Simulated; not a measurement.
## KF (model cell, started as layered BN type): vibrational entropy S against temperature, fitted and tested on a withheld row

System: KF (model cell, started as layered BN type), 2 K and 2 F in the cell, space group P6_3/mmc. Cell as run: a = 4.549, b = 4.549, c = 5.373 Å, angles 90.0, 90.0, 120.0°, 4 atoms. From the study “KF (model cell, started as layered BN type): from the cell to its phonons”.

Method: DFT PBE, scalar-relativistic, plane waves, PAW; PAW set soft_1. Settings shared by all rows: cutoff 420 eV, 6×6×4 k-mesh, 3×3×2 q-mesh, fixed occupations, PAW set soft 1. The program's warnings: phonon interpolation lacks quadrupole term. Without the field, the optical modes at Γ span 91 to 195 cm⁻¹. With the macroscopic field of the longitudinal modes the top of the zone-centre spectrum lies at 298 cm⁻¹, against 195 cm⁻¹ without it. The starting cell was built on a prototype and not taken from a measurement, so the phase need not exist. These are harmonic frequencies at zero temperature: anharmonic shifts, linewidths and thermal expansion are left out.

Harmonic thermodynamic functions per atom, from the density of states. Interpolated from a 3×3×2 q mesh.

Computed values, one withheld:

```csv
temperature (K),vibrational entropy S (J/mol-atom/K)
0,0.00
50,3.88
100,12.36
200,26.18
300,35.54
400,42.44
500,?
600,52.36
700,56.16
800,59.47
900,62.38
1000,65.00
```

**Question.** Choose a law, fit it, and give the withheld vibrational entropy S (temperature = 500 K).

**Law.** At high temperature the harmonic entropy is S = 3R [ln(T/θ₀) + 1] + b/T², with kθ₀ the geometric mean of ħω, so S − 3R ln T is a straight line in 1/T² (3R = 24.943 J/(mol K), T in K). Only rows from 300 K up are used. In symbols, S − 3R ln T = c0 + c1 (10⁴/T²), with vibrational entropy S in J/mol-atom/K.

**Fit.** Least squares on 7 rows: the means are 0.0371096 for 10⁴/T² and -107.15 for S − 3R ln T; the sums about the means are Sxx = 0.00829651 and Sxy = 0.0469018. So c1 = Sxy/Sxx = 5.6532 and c0 = -107.15 − c1 × 0.0371096 = -107.36.

| temperature (K) | 10⁴/T² | S − 3R ln T | computed | fit | computed − fit |
| --- | --- | --- | --- | --- | --- |
| 300 | 0.11111 | -106.7317 | 35.54 | 35.540 | 0.000 |
| 400 | 0.0625 | -107.0075 | 42.44 | 42.441 | -0.001 |
| 600 | 0.027778 | -107.2012 | 52.36 | 52.358 | 0.002 |
| 700 | 0.020408 | -107.2462 | 56.16 | 56.162 | -0.002 |
| 800 | 0.015625 | -107.2669 | 59.47 | 59.465 | 0.005 |
| 900 | 0.012346 | -107.2949 | 62.38 | 62.385 | -0.005 |
| 1000 | 0.01 | -107.3029 | 65.00 | 64.999 | 0.001 |

The intercept is 3R (1 − ln θ₀), so θ₀ = exp(1 − c0/3R) = 201 K, or 140 cm⁻¹.

**Prediction.** At temperature = 500 K, 10⁴/T² = 0.04, the fit gives S − 3R ln T = -107.1339, so the law predicts 47.880 J/mol-atom/K. The computed value is 47.88 J/mol-atom/K, within one unit of its last digit of the prediction. The row lies between fitted rows, so this is an interpolation.

Measured cost: 64 s on 4 threads of Intel Xeon Platinum 8488C (Sapphire Rapids), shared host (DFPT phonons, PBE, KF, 4 atoms, k-mesh 6×6×4, cutoff 420 eV, q-mesh 3×3×2).

[Logs are printed without paths, hosts, clocks, repeated set-up lines and the standing remarks that a program may print on its own settings, such as how far it seeks lower states.]

[Hosts, paths, dates, database ids (printed as entryN), source tags and the programs' standing remarks are cut or masked in the printed files.]
